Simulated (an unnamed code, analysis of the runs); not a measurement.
## (SiH2)2 chain with amine ends, between Au electrodes: current against bias, fitted and tested on a withheld row

System: (SiH2)2 chain with amine ends, between Au electrodes, 74 Au, 2 N, 2 Si and 8 H in the cell. Electrodes: Au; the apex atoms were set 8.549 Å apart; the free molecule is N[SiH2][SiH2]N. Cell as run: a = 8.825, b = 8.825, c = 29.829 Å, angles 90.0, 90.0, 60.0°, 86 atoms. From the study “A homologous series of junctions, from (SiH2)2 chain with amine ends, between Au (111) faces with adatoms”.

Method: DFT PBE, plane waves, PAW; relaxation of a junction, electrodes held but for their tips; Landauer integrals over the computed T(E), interpolated linearly between its energies (unnamed code). The program's warnings: lead step over 25 meV and xc potential rough in thin density. Semilocal functionals put a molecule's frontier levels too near the Fermi level, so conductances off resonance usually come out too high. The mesh of 4 × 4 points across the current is coarse: where the lead's channel count steps, T(E) can show bumps that belong to the mesh. The free region is short: held atoms still bear up to 0.5 eV/Å after a relaxation. Spin-orbit coupling is left out, which matters for the bands of heavy atoms.

Current from the zero-bias T(E). The two levels move by half the bias each and T(E) is held rigid.

The table, with one value held back:

| bias (V) | current (μA) |
| --- | --- |
| 0 | 0.000 |
| 0.1 | ? |
| 0.2 | 0.590 |
| 0.3 | 0.924 |
| 0.4 | 1.312 |
| 0.5 | 1.703 |
| 0.6 | 2.010 |
| 0.7 | 2.253 |
| 0.8 | 2.484 |

**Question.** What current should the row at bias = 0.1 V hold? Fit a suitable law to the other rows.

**Law.** With a transmission fixed at zero bias and a window split evenly, the current is odd in the bias: the first term is the conductance and the next ones follow the change of the transmission across the window. In symbols, I = c1 V + c3 V³ + c5 V⁵, with current in μA.

**Fit.** Least squares on 7 rows gives c1 = 3.00047, c3 = 2.01525 and c5 = -2.94596.

| bias (V) | computed | fit | computed − fit |
| --- | --- | --- | --- |
| 0.2 | 0.590 | 0.6153 | -0.0253 |
| 0.3 | 0.924 | 0.9474 | -0.0234 |
| 0.4 | 1.312 | 1.2990 | 0.0130 |
| 0.5 | 1.703 | 1.6601 | 0.0429 |
| 0.6 | 2.010 | 2.0065 | 0.0035 |
| 0.7 | 2.253 | 2.2964 | -0.0434 |
| 0.8 | 2.484 | 2.4669 | 0.0171 |

In this fit the linear term is a conductance of 0.0387 G₀ (G₀ = 77.48 μS).

**Prediction.** At bias = 0.1 V the law predicts 0.3020 μA. The computed value is 0.289 μA, 0.0130 below the prediction. The row lies between zero, where the law vanishes, and the first fitted row, so this is an interpolation. The miss is smaller than the rms residual of the fit, 0.0277.

Cost of the run (unnamed code, SCF, transmission and DOS, PBE, SiH4Au37N, 86 atoms, k-mesh 4×4×1, cutoff 420 eV): 2.9 min of wall time on 1 × NVIDIA GB200 with 16 threads of Arm Neoverse V2, shared host.

[Hosts, paths, dates, database ids (printed as entryN), source tags and the programs' standing remarks are cut or masked in the printed files.]
